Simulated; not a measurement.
# RbCl (001) on TaC(001): work function and capacitance

Wanted: Δφ, ε and EOT of RbCl (001) on TaC(001).

Calculated with an electronic-structure code; plane-wave DFT, PBEsol-D3(BJ), built-in PAW.

### 1. The structure

The cell holds 16 atoms: 8 Ta and 8 C. Cell: a = 4.653 Å, b = 4.653 Å, c = 24.467 Å, α = 90.0°, β = 90.0°, γ = 90.0°. Vacuum lies along c.

### 2. The bare metal

The metal alone, strained to the film's lattice, gives the work function from which the change is counted. The dipole correction removes the false field that a one-sided slab makes across the periodic vacuum, so each face gets a flat vacuum level of its own.

The input, input.yaml:

```yaml
crystal:
  lattice:
    - [4.65276262, 0.0, 0.0]
    - [0.0, 4.65276262, 0.0]
    - [0.0, 0.0, 24.467333961]
  atoms:
    - { symbol: Ta, position: [0.0, 0.5, 0.3678373792] }
    - { symbol: Ta, position: [0.5, 0.0, 0.3678373792] }
    - { symbol: C, position: [0.0, 0.0, 0.3678373792] }
    - { symbol: C, position: [0.5, 0.5, 0.3678373792] }
    - { symbol: Ta, position: [0.0, 0.0, 0.4559457931] }
    - { symbol: Ta, position: [0.5, 0.5, 0.4559457931] }
    - { symbol: C, position: [0.0, 0.5, 0.4559457931] }
    - { symbol: C, position: [0.5, 0.0, 0.4559457931] }
    - { symbol: Ta, position: [0.0, 0.5, 0.5440542069] }
    - { symbol: Ta, position: [0.5, 0.0, 0.5440542069] }
    - { symbol: C, position: [0.0, 0.0, 0.5440542069] }
    - { symbol: C, position: [0.5, 0.5, 0.5440542069] }
    - { symbol: Ta, position: [0.0, 0.0, 0.6321626208] }
    - { symbol: Ta, position: [0.5, 0.5, 0.6321626208] }
    - { symbol: C, position: [0.0, 0.5, 0.6321626208] }
    - { symbol: C, position: [0.5, 0.0, 0.6321626208] }
kpoints:
  mp_grid: { grid: [8, 8, 1] }
hamiltonian:
  xc: pbesol
  dispersion: d3bj
scf:
  occupations: { method: fermi_dirac, width: 0.1 }
  convergence: { dr2_threshold: 1.0e-09 }
efield:
  axis: 3
  dipole_correction: true
  ramp_position: 0.97
  ramp_width: 0.06
relax:
  f_tol: 0.01
  max_steps: 90
  constraints: [{ sites: [0, 1, 2, 3, 4, 5, 6, 7] }]
output:
  write_potential: true
  write_density: true
  volumetric_format: npy
```

The run is started by

```
$ dft run input.yaml --threads 4 --pin off --max-ram 12288MiB --backend cpu --events-out ev --progress --plain --runs-dir out
```

Numbers of over 12 decimals in the logs are rounded to 6 here.

The log of the run:

```text
Engine: dft, aarch64-unknown-linux-gnu
Pseudopotentials: kind: paw
Pseudopotential: Ta, paw, valence charge 13, recommended cutoff 420 eV (normal), Ta.paw
Pseudopotential: C, paw, valence charge 4, recommended cutoff 420 eV (normal), C.paw
Functional definition: PBEsol
  exchange = pbesol_x
  correlation = pbesol_c
Crystal: 16 atoms, lattice volume = 529.674 Å³
Basis set: ecut = 420 eV, 10353 PW (Γ), exchange–correlation on 64×64×360 points (8 copies of the dense FFT grid, shifted against one another)
Bands: 84, of which v1, the nominal top of the filled ones, is band 68 counted from 1 (67 counted from 0)
Symmetry: 16 space group operations
k-points: 15 of 64
Non-local potential: Ta, projectors of the file, l = 0: 3, l = 1: 2, l = 2: 2, l = 3: 1
Non-local potential: C, projectors of the file, l = 0: 2, l = 1: 2, l = 2: 1
PAW form: soft (Blöchl's): semilocal exchange-correlation on the pseudo side does not see the compensation charge
PAW frozen core: Ta, regenerated for the run's functional, and the local potential with it (the file was generated under x = pbe(κ = 0.804, μ = 0.219515), c = pbe(β = 0.066725))
PAW frozen core: C, regenerated for the run's functional, and the local potential with it (the file was generated under x = pbe(κ = 0.804, μ = 0.219515), c = pbe(β = 0.066725))
PAW one-centre angular grid: Ta, 590 points (default); XC on 64 Gauss nodes
PAW one-centre angular grid: C, 110 points (default); XC on 64 Gauss nodes
Initial density: superposition of atomic densities (neutral atoms: chi_scale 0, normalization atom), corrected by the library's trained network
Initial wavefunctions: pseudopotential atomic-orbital guess
Functional: x = pbesol(κ = 0.804, μ = 0.123457), c = pbesol(β = 0.046)
SCF iter   1: F=—  HF=-80432.948271 eV  |F-HF|=—  |Δ(HF+E_count)|=         —  Δρ=7.60e-3  dr2=4.71e-1  ethr=1.77e-3  p=0.000 e·Å  D=8.74e-14 V/Å  ΔV_dip=-0.00 eV  dr2_dipole=1.31e-8  V_vac-E_F(+/−)=3.64/3.64 eV  ⟨swp⟩=9.1  Hψ=6333  notcnv=0
efield: sawtooth ramp at fractional position 0.9700 (set: `efield.ramp_position`, or a place that a band, a saddle search or an elastic batch's reference lends), width 0.0600; the density the first Hamiltonian is built on has a dipole p = 0.000 e·Å; the dipole correction subtracts the counter field D = 8.74e-14 V/Å, which shifts the + side's vacuum level by -0.00 eV against the − side's; the planar-averaged density in the ramp window peaks in size at 1.5e-5 e/Å³
preconditioner: auto → LDOS  [metal: Δε(μ)=0.075 eV  Ē_g=7.174 eV  σ=0.100 eV  W_gap=0.18  n_scr=104 (ndim 8)  ℏωp=13.7 eV  f_vac=0.573  D(μ)=8.36/eV (n_scr^D=40)  β→1.0]
SCF iter   2: F=—  HF=-80432.901112 eV  |F-HF|=—  |Δ(HF+E_count)|=   4.72e-2  Δρ=5.36e-3  dr2=1.91e-1  ethr=3.46e-4  p=0.000 e·Å  D=2.36e-6 V/Å  ΔV_dip=-0.00 eV  dr2_dipole=9.36e-9  V_vac-E_F(+/−)=3.60/3.60 eV  ⟨swp⟩=2.4  Hψ=2241  notcnv=0
SCF iter   3: F=—  HF=-80432.863463 eV  |F-HF|=—  |Δ(HF+E_count)|=   3.76e-2  Δρ=5.53e-4  dr2=4.68e-3  ethr=1.41e-4  p=0.000 e·Å  D=7.96e-7 V/Å  ΔV_dip=-0.00 eV  dr2_dipole=1.57e-9  V_vac-E_F(+/−)=3.57/3.57 eV  ⟨swp⟩=2.0  Hψ=1910  notcnv=0
SCF iter   4: F=—  HF=-80432.863095 eV  |F-HF|=—  |Δ(HF+E_count)|=   3.68e-4  Δρ=1.29e-4  dr2=2.21e-4  ethr=3.44e-6  p=-0.000 e·Å  D=-3.47e-7 V/Å  ΔV_dip=0.00 eV  dr2_dipole=4.58e-11  V_vac-E_F(+/−)=3.54/3.54 eV  ⟨swp⟩=2.7  Hψ=1958  notcnv=0
SCF iter   5: F=—  HF=-80432.863090 eV  |F-HF|=—  |Δ(HF+E_count)|=   4.23e-6  Δρ=3.80e-5  dr2=1.45e-5  ethr=1.62e-7  p=-0.000 e·Å  D=-6.10e-7 V/Å  ΔV_dip=0.00 eV  dr2_dipole=1.82e-12  V_vac-E_F(+/−)=3.53/3.53 eV  ⟨swp⟩=2.3  Hψ=1854  notcnv=0
SCF iter   6: F=—  HF=-80432.863315 eV  |F-HF|=—  |Δ(HF+E_count)|=   2.25e-4  Δρ=1.40e-5  dr2=1.58e-6  ethr=1.07e-8  p=-0.000 e·Å  D=-4.17e-7 V/Å  ΔV_dip=0.00 eV  dr2_dipole=3.01e-11  V_vac-E_F(+/−)=3.52/3.52 eV  ⟨swp⟩=3.5  Hψ=2707  notcnv=0
SCF iter   7: F=—  HF=-80432.863909 eV  |F-HF|=—  |Δ(HF+E_count)|=   5.94e-4  Δρ=4.85e-6  dr2=2.75e-7  ethr=1.16e-9  p=-0.000 e·Å  D=-1.57e-7 V/Å  ΔV_dip=0.00 eV  dr2_dipole=4.43e-13  V_vac-E_F(+/−)=3.52/3.52 eV  ⟨swp⟩=2.1  Hψ=1852  notcnv=0
SCF iter   8: F=—  HF=-80432.863909 eV  |F-HF|=—  |Δ(HF+E_count)|=   6.37e-8  Δρ=1.29e-6  dr2=1.29e-8  ethr=2.02e-10  p=-0.000 e·Å  D=-6.10e-8 V/Å  ΔV_dip=0.00 eV  dr2_dipole=5.85e-14  V_vac-E_F(+/−)=3.52/3.52 eV  ⟨swp⟩=3.3  Hψ=2517  notcnv=0
SCF iter   9: F=-80432.863909 eV  HF=-80432.863909 eV  |F-HF|=4.98e-9  |Δ(HF+E_count)|=   8.61e-9  Δρ=3.18e-7  dr2=8.54e-10  ethr=1.00e-12  p=-0.000 e·Å  D=-2.89e-8 V/Å  ΔV_dip=0.00 eV  dr2_dipole=4.59e-12  V_vac-E_F(+/−)=3.52/3.52 eV  ⟨swp⟩=8.2  Hψ=9607  notcnv=0
SCF 1 converged in 9 iterations: F = -80432.863909 eV  dr2 = 8.54e-10
  greatest PAW one-centre occupation: 1.000 electrons in one spin orbital (limit 2), on the Ta atom at site 5 (counted from 0), in its partial waves of l = 0
relax step   1: F+E_penalty+E_count = -80432.86390946 eV  Δ(F+E_penalty+E_count) = +0.000e0 eV  max|allowed force component| = 2.700e0 eV/Å  Δτ_max = 0.0000 Å  (9 SCF iters, accepted)
Initial density: handed on by an earlier stage of this run
Initial wavefunctions: those handed on with the density
iter 1 solved again at ethr=1.56e-3 eV; its pass at ethr=3.10e-3 eV (dr2=2.12e0 eV) is discarded
SCF iter   1: F=—  HF=-80433.098874 eV  |F-HF|=—  |Δ(HF+E_count)|=         —  Δρ=9.83e-3  dr2=2.30e0  ethr=1.56e-3  p=0.000 e·Å  D=7.52e-7 V/Å  ΔV_dip=-0.00 eV  dr2_dipole=9.12e-1  V_vac-E_F(+/−)=3.62/3.62 eV  ⟨swp⟩=1.3  Hψ=5000  notcnv=0
efield: sawtooth ramp at fractional position 0.9700 (set: `efield.ramp_position`, or a place that a band, a saddle search or an elastic batch's reference lends), width 0.0600; the density the first Hamiltonian is built on has a dipole p = 0.000 e·Å; the dipole correction subtracts the counter field D = 7.52e-7 V/Å, which shifts the + side's vacuum level by -0.00 eV against the − side's; the planar-averaged density in the ramp window peaks in size at 3.4e-6 e/Å³
preconditioner: auto → LDOS  [metal: Δε(μ)=0.029 eV  Ē_g=7.318 eV  σ=0.100 eV  W_gap=0.07  n_scr=104 (ndim 8)  ℏωp=13.7 eV  f_vac=0.580  D(μ)=7.19/eV (n_scr^D=40)  β→1.0]
SCF iter   2: F=—  HF=-80432.977538 eV  |F-HF|=—  |Δ(HF+E_count)|=   1.21e-1  Δρ=3.93e-3  dr2=9.83e-2  ethr=1.56e-3  p=-0.073 e·Å  D=-2.50e-2 V/Å  ΔV_dip=0.61 eV  dr2_dipole=1.17e-3  V_vac-E_F(+/−)=4.07/3.46 eV  ⟨swp⟩=3.5  Hψ=2279  notcnv=0
[...]
SCF 3 converged in 9 iterations: F = -80433.333953 eV  dr2 = 1.53e-10
relax step   3: F+E_penalty+E_count = -80433.33395287 eV  Δ(F+E_penalty+E_count) = -3.798e-1 eV  max|allowed force component| = 3.921e-1 eV/Å  Δτ_max = 0.0919 Å  (9 SCF iters, accepted)
[...]
relax step   4: F+E_penalty+E_count = -80433.34571077 eV  Δ(F+E_penalty+E_count) = -1.176e-2 eV  max|allowed force component| = 1.159e-1 eV/Å  Δτ_max = 0.0281 Å  (8 SCF iters, accepted)
[...]
relax step   5: F+E_penalty+E_count = -80433.34767205 eV  Δ(F+E_penalty+E_count) = -1.961e-3 eV  max|allowed force component| = 1.432e-2 eV/Å  Δτ_max = 0.0134 Å  (7 SCF iters, accepted)
SCF iter   1: F=—  HF=-80433.346905 eV  |F-HF|=—  |Δ(HF+E_count)|=         —  Δρ=5.42e-5  dr2=3.18e-5  ethr=2.82e-7  p=-0.046 e·Å  D=-1.58e-2 V/Å  ΔV_dip=0.39 eV  dr2_dipole=7.16e-6  V_vac-E_F(+/−)=3.83/3.45 eV  ⟨swp⟩=2.0  Hψ=1964  notcnv=0
efield: sawtooth ramp at fractional position 0.9700 (set: `efield.ramp_position`, or a place that a band, a saddle search or an elastic batch's reference lends), width 0.0600; the density the first Hamiltonian is built on has a dipole p = -0.046 e·Å; the dipole correction subtracts the counter field D = -1.58e-2 V/Å, which shifts the + side's vacuum level by +0.39 eV against the − side's; the planar-averaged density in the ramp window peaks in size at 8.0e-6 e/Å³
preconditioner: auto → LDOS  [metal: Δε(μ)=0.078 eV  Ē_g=7.280 eV  σ=0.100 eV  W_gap=0.19  n_scr=104 (ndim 8)  ℏωp=13.7 eV  f_vac=0.576  D(μ)=7.24/eV (n_scr^D=40)  β→1.0]
SCF iter   2: F=—  HF=-80433.347103 eV  |F-HF|=—  |Δ(HF+E_count)|=   1.98e-4  Δρ=3.57e-5  dr2=1.27e-5  ethr=2.34e-8  p=-0.046 e·Å  D=-1.56e-2 V/Å  ΔV_dip=0.38 eV  dr2_dipole=7.66e-8  V_vac-E_F(+/−)=3.83/3.45 eV  ⟨swp⟩=3.1  Hψ=2530  notcnv=0
SCF iter   3: F=—  HF=-80433.347088 eV  |F-HF|=—  |Δ(HF+E_count)|=   1.51e-5  Δρ=5.70e-6  dr2=4.29e-7  ethr=9.35e-9  p=-0.046 e·Å  D=-1.57e-2 V/Å  ΔV_dip=0.38 eV  dr2_dipole=4.25e-8  V_vac-E_F(+/−)=3.83/3.45 eV  ⟨swp⟩=2.5  Hψ=2100  notcnv=0
SCF iter   4: F=—  HF=-80433.347695 eV  |F-HF|=—  |Δ(HF+E_count)|=   6.07e-4  Δρ=1.09e-6  dr2=9.91e-9  ethr=3.15e-10  p=-0.046 e·Å  D=-1.57e-2 V/Å  ΔV_dip=0.38 eV  dr2_dipole=2.09e-9  V_vac-E_F(+/−)=3.83/3.45 eV  ⟨swp⟩=2.9  Hψ=2500  notcnv=0
SCF iter   5: F=—  HF=-80433.347695 eV  |F-HF|=—  |Δ(HF+E_count)|=   4.20e-8  Δρ=3.38e-7  dr2=1.01e-9  ethr=1.00e-12  p=-0.046 e·Å  D=-1.57e-2 V/Å  ΔV_dip=0.38 eV  dr2_dipole=1.10e-12  V_vac-E_F(+/−)=3.83/3.45 eV  ⟨swp⟩=10.6  Hψ=9006  notcnv=0
SCF iter   6: F=-80433.347695 eV  HF=-80433.347695 eV  |F-HF|=1.46e-11  |Δ(HF+E_count)|=   3.99e-9  Δρ=1.07e-7  dr2=1.85e-10  ethr=1.00e-12  p=-0.046 e·Å  D=-1.57e-2 V/Å  ΔV_dip=0.38 eV  dr2_dipole=2.77e-11  V_vac-E_F(+/−)=3.83/3.45 eV  ⟨swp⟩=9.3  Hψ=7732  notcnv=0
SCF 6 converged in 6 iterations: F = -80433.347695 eV  dr2 = 1.85e-10
relax step   6: F+E_penalty+E_count = -80433.34769523 eV  Δ(F+E_penalty+E_count) = -2.318e-5 eV  max|allowed force component| = 1.892e-3 eV/Å  Δτ_max = 0.0012 Å  (6 SCF iters, accepted)
NSCF: frozen V_eff on 15 k-points
the band table was solved once a step of the walk had ended and its energy, with any forces and stress, was formed, with the checks that follow a solve (6004 applications of the Hamiltonian). They found nothing against the state; the energy, forces and stress were not computed again (output.eigenvalues in the input reference)
WARN: The output density's exchange-correlation potential varies sharply where the density is thin. Do not read a vacuum level from v_tot or v_xc, or from such a field of the output density. On a cell that repeats whose density bears no net charge and no dipole along the vacuum's axis use v_es (v_loc + v_h of the components); under efield.dipole_correction with no amplitude use v_es + v_field, which holds any externa [...]
SCF converged after 6 iterations
Free energy (F): -80433.347695 eV
Harris-Foulkes:  -80433.347695 eV  (|F-HF|=1.46e-11)
Internal energy: -80433.110991 eV  (E = F + TS)
E sigma→0 (E₀):  -80433.229343 eV
Entropy (-TS):   -0.236704 eV (-14.794 meV/atom)
Fermi energy:    4.268993 eV
Dipole field:    D = -0.015652 V/Å  (p = -0.045816 e·Å, saw-weighted, corrected)
Work function:   Φ+ = 3.8312 eV   Φ− = 3.4483 eV
Levels:          The Fermi level and band energies are counted from a zero that moves with the ramp; work functions are not
--- Per-component energies (eV) ---
  E_band       = -2622.427367
  E_kinetic    = 3595.532217
  E_local      = -140618.817925  (includes V_loc(G=0)·N_el)
  E_nonlocal   = 343.614601
  E_hartree    = 68558.950015
  E_xc         = -2106.736808
  E_vxc        = -2090.968602  (∫ρ·V_xc dr)
  E_paw        = -66936.958584  (= ΣΔE_a)
  E_vpaw       = -969.649366  (= ΣTr[D̂ρ^β])
  E_aug_tail   = 0.001242  (compensation charges beyond the density's cutoff)
  E_efield     = 0.000359  (sawtooth field / dipole correction)
  E_vefield    = -0.037144  (∫n·V_field dr)
  E_ewald      = 56734.116726
  E_disp       = -4.690810  (pairwise vdW)
  E_core_change = 1.877976  (= ΣΔE_core)
  E_smearing   = -0.236704  (= −TS)
  E_closure    = 0.000000  (closes the sum)
  Σ components = -80433.347695   (vs F -80433.347695, Δ=0.00e0)
--- Forces (eV/Å), atoms counted from 1 ---
  atom   1  Ta     0.00000000     0.00000000     2.87820486
  atom   2  Ta     0.00000000     0.00000000     2.87820486
  atom   3  C     -0.00000000    -0.00000000    -1.59967148
  atom   4  C     -0.00000000    -0.00000000    -1.59967148
  atom   5  Ta    -0.00000000    -0.00000000     0.75783172
  atom   6  Ta    -0.00000000     0.00000000     0.75783172
  atom   7  C     -0.00000000    -0.00000000    -2.03533759
  atom   8  C     -0.00000000    -0.00000000    -2.03533759
  atom   9  Ta     0.00000000    -0.00000000    -0.00189208
  atom  10  Ta     0.00000000     0.00000000    -0.00189208
  atom  11  C     -0.00000000    -0.00000000     0.00099079
  atom  12  C     -0.00000000    -0.00000000     0.00099079
  atom  13  Ta     0.00000000     0.00000000    -0.00133679
  atom  14  Ta     0.00000000     0.00000000    -0.00133679
  atom  15  C     -0.00000000     0.00000000     0.00120209
  atom  16  C     -0.00000000     0.00000000     0.00120209
  max |Σ_I F_I| component: 1.70e-5 eV/Å
--- Band table (eV; the first three rows and the last of 15) ---
  k-point 0: bands = [... 64 lower, 2.3808, 2.6094, 2.9351, 3.2734, 3.6194, 3.6194, 4.4266, 4.4298, ... 12 higher]
  k-point 1: bands = [... 64 lower, 2.5683, 2.5969, 2.8871, 3.0373, 3.1209, 4.0651, 4.1858, 4.4869, ... 12 higher]
  k-point 2: bands = [... 64 lower, 2.2824, 2.8704, 3.3082, 3.4784, 3.6482, 4.3409, 4.6208, 4.6357, ... 12 higher]
  k-point 14: bands = [... 64 lower, 5.0054, 5.0054, 5.0279, 5.0279, 5.4488, 5.4488, 5.5090, 5.5090, ... 12 higher]
--- Relaxed structure (6 steps of the walk, 6 accepted, 0 SCFs on fresh bases) ---
  F+E_penalty+E_count = -80433.34769523 eV   max|allowed force component| = 1.892e-3 eV/Å
  atoms:
    - { symbol: Ta, position: [0.0, 0.5, 0.3678373792] }
    - { symbol: Ta, position: [0.5, 0.0, 0.3678373792] }
    - { symbol: C, position: [0.0, 0.0, 0.3678373792] }
    - { symbol: C, position: [0.5, 0.5, 0.3678373792] }
    - { symbol: Ta, position: [0.0, 0.0, 0.4559457931] }
    - { symbol: Ta, position: [0.5, 0.5, 0.4559457931] }
    - { symbol: C, position: [0.0, 0.5, 0.4559457931] }
    - { symbol: C, position: [0.5, 0.0, 0.4559457931] }
    - { symbol: Ta, position: [0, 0.5, 0.542728] }
    - { symbol: Ta, position: [0.5, 0, 0.542728] }
    - { symbol: C, position: [0, 0, 0.545868] }
    - { symbol: C, position: [0.5, 0.5, 0.545868] }
    - { symbol: Ta, position: [0, 0, 0.628310] }
    - { symbol: Ta, position: [0.5, 0.5, 0.628310] }
    - { symbol: C, position: [0, 0.5, 0.634820] }
    - { symbol: C, position: [0.5, 0, 0.634820] }
```

Wall time 1.7 min (4 threads of Arm Neoverse V1, shared host); peak memory 1.4 GiB; 6.9 min of CPU time.

Step by step:

```csv
step,energy less that of the first step (eV),largest force component (eV/Å)
1,0.0000,2.6997
2,-0.0903,2.8632
3,-0.4700,0.3921
4,-0.4818,0.1159
5,-0.4838,0.0143
6,-0.4838,0.0019
```

Forces are held to the 16 operations that the run works with; a distortion that breaks them can't arise in this run.

The atoms that moved most (Å):

```csv
atom,dx,dy,dz,length
Ta13,0.000,0.000,-0.094,0.094
Ta14,0.000,0.000,-0.094,0.094
C15,0.000,0.000,0.065,0.065
C16,0.000,0.000,0.065,0.065
C12,0.000,0.000,0.044,0.044
C11,0.000,0.000,0.044,0.044
Ta10,0.000,0.000,-0.032,0.032
Ta9,0.000,0.000,-0.032,0.032
```

The relaxed structure:

```cif
data_structure
_symmetry_space_group_name_H-M 'P 1'
_symmetry_Int_Tables_number 1
_cell_length_a 4.6528
_cell_length_b 4.6528
_cell_length_c 24.4673
_cell_angle_alpha 90.000
_cell_angle_beta 90.000
_cell_angle_gamma 90.000
_cell_volume 529.67
loop_
_atom_site_label
_atom_site_type_symbol
_atom_site_fract_x
_atom_site_fract_y
_atom_site_fract_z
_atom_site_occupancy
Ta1 Ta 0.00000 0.50000 0.36784 1
Ta2 Ta 0.50000 0.00000 0.36784 1
C3 C 0.00000 0.00000 0.36784 1
C4 C 0.50000 0.50000 0.36784 1
Ta5 Ta 0.00000 0.00000 0.45595 1
Ta6 Ta 0.50000 0.50000 0.45595 1
C7 C 0.00000 0.50000 0.45595 1
C8 C 0.50000 0.00000 0.45595 1
Ta9 Ta 0.00000 0.50000 0.54273 1
Ta10 Ta 0.50000 0.00000 0.54273 1
C11 C 0.00000 0.00000 0.54587 1
C12 C 0.50000 0.50000 0.54587 1
Ta13 Ta 0.00000 0.00000 0.62831 1
Ta14 Ta 0.50000 0.50000 0.62831 1
C15 C 0.00000 0.50000 0.63482 1
C16 C 0.50000 0.00000 0.63482 1
```

This step gave:

* energy at zero smearing: -80433.2293 eV
* work function, upper face: 3.831 eV
* work function, lower face: 3.448 eV
* dipole along the normal: -0.04582 e·Å
* step between the vacuum levels: 0.3830 eV

Running mean over 2.156 and then 3.29 Å of the planar mean; the ramp of the sawtooth is left out. The electron's electrostatic potential energy less the Fermi level by z:

z (Å), electron's electrostatic potential energy less the Fermi level (eV) and a bar from the least value:
```
        3        3.4 #############################
        4        3.4 #############################
        5        3.4 #############################
        6        2.8 ############################
        7       -0.1 ######################
        8       -4.6 ##############
        9       -8.8 ######
       10      -11.3 #
       11      -11.7 
       12      -11.8 
       13      -11.9 
       14      -11.7 
       15      -10.3 ###
       16       -6.3 ###########
       17       -1.6 ####################
       18        2.3 ###########################
       19        3.7 ##############################
       20        3.8 ##############################
       21        3.8 ##############################
```

The relaxation took 6 steps and lowered the energy by 0.48 eV; the largest force on the free atoms ends at 0.0019 eV/Å.

The work function of the upper face is 3.83 eV.

(Continued in part 2 of 5.)

[Logs are printed without paths, hosts, clocks, repeated set-up lines and the standing remarks that a program may print on its own settings, such as how far it seeks lower states.]

[Hosts, paths, dates, database ids (printed as entryN), source tags and the programs' standing remarks are cut or masked in the printed files.]

[Maps of the electrostatic potential energy from the program leave out the sawtooth potential of an applied field or a dipole correction, so their vacuum need not be flat; planar profiles and work functions include it.]
